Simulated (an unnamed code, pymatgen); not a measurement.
# Indexing a powder pattern

A single-phase powder gives the lines below with neutrons of λ = 1.5402 Å. It contains Pb, Ta and N.

The pattern is calculated, not measured: kinematic powder neutron diffraction, constant wavelength, bound coherent scattering lengths of natural elements, Lorentz factor 1/(sin² θ cos θ), nuclear scattering alone (pymatgen; isotropic B of 0.37 Å² (Pb), 0.31 Å² (Ta) and 0.54 Å² (N)). Listed are lines of intensity 0.5 or more between 0° and 80°.

2θ in degrees (relative intensity): 13.379 (20), 26.944 (16), 30.489 (1.0), 31.246 (2.6), 33.426 (29), 36.806 (100), 40.908 (6.0), 41.133 (8.8), 51.867 (56), 54.183 (66), 55.542 (1.0), 56.079 (7.7), 58.042 (4.9), 61.534 (21), 63.887 (0.7), 64.689 (10), 65.179 (8.6), 67.303 (35), 70.065 (15), 70.222 (3.4), 71.808 (27), 78.306 (29), 79.438 (14)

Q: What are the crystal system, the lattice parameters and the possible space groups?

A cell with hexagonal axes accounts for every line: 1/d² = 4(h² + hk + k²)/(3a²) + l²/c². Least squares over the listed lines gives 4/(3a²) = 0.116574 and 1/c² = 0.005720 Å⁻².

```
2θ (°)  1/d² obs  hkl  1/d² calc
13.379   0.02288  002    0.02288
26.944   0.09152  004    0.09152
30.489   0.11658  100    0.11657
31.246   0.12229  101    0.12229
33.426   0.13945  102    0.13945
36.806   0.16805  103    0.16805
40.908   0.20592  006    0.20591
41.133   0.20809  104    0.20809
51.867   0.32249  106    0.32249
54.183   0.34972  110    0.34972
55.542   0.36607  008    0.36607
56.079   0.37261  112    0.37260
58.042   0.39685  107    0.39685
61.534   0.44124  114    0.44124
63.887   0.47201  201    0.47202
64.689   0.48264  108    0.48264
65.179   0.48918  202    0.48918
67.303   0.51778  203    0.51777
```

(The table shows the first 18 lines; the rest index alike.) Cell: a = 3.3820 Å, c = 13.2223 Å; volume 131.0 Å³.

In the true structure no condition holds for general hkl: the lattice is primitive. Further conditions: hhl: l=2n (conditions on zones mark glide planes, those on rows screw axes). Absences alone leave P31c, P-31c, P6_3mc, P-62c and P6_3/mmc; intensities must choose among them.

The lines alone don't give the cell's content. In the model, 2 formula units of Ta2PbN fill the cell, 16.4 Å³ a site, density 14.79 g/cm³.

The pattern was computed from this structure, Ta2PbN, P6_3/mmc (no. 194):

```csv
site,atom,x,y,z
2d,Pb,1/3,2/3,3/4
4f,Ta,2/3,1/3,0.5742
2a,N,0,0,1/2
```

A made-up structure: cell and coordinates come from a r2SCAN relaxation of a made-up starting structure.

What the underlying runs cost (Ta2PbN), all on 4 threads of Arm Neoverse V1, shared host:

| program | run | level | atoms | k-mesh | cutoff | wall time |
| --- | --- | --- | --- | --- | --- | --- |
| pymatgen | neutron powder pattern | – | – | – | – | 1.5 s |
| unnamed code | cell relaxation | r2SCAN | 8 | 9×9×2 | 500 eV | 42 s |

[Logs are printed without paths, hosts, clocks, repeated set-up lines and the standing remarks that a program may print on its own settings, such as how far it seeks lower states.]

[A formula made up here can match a known compound.]
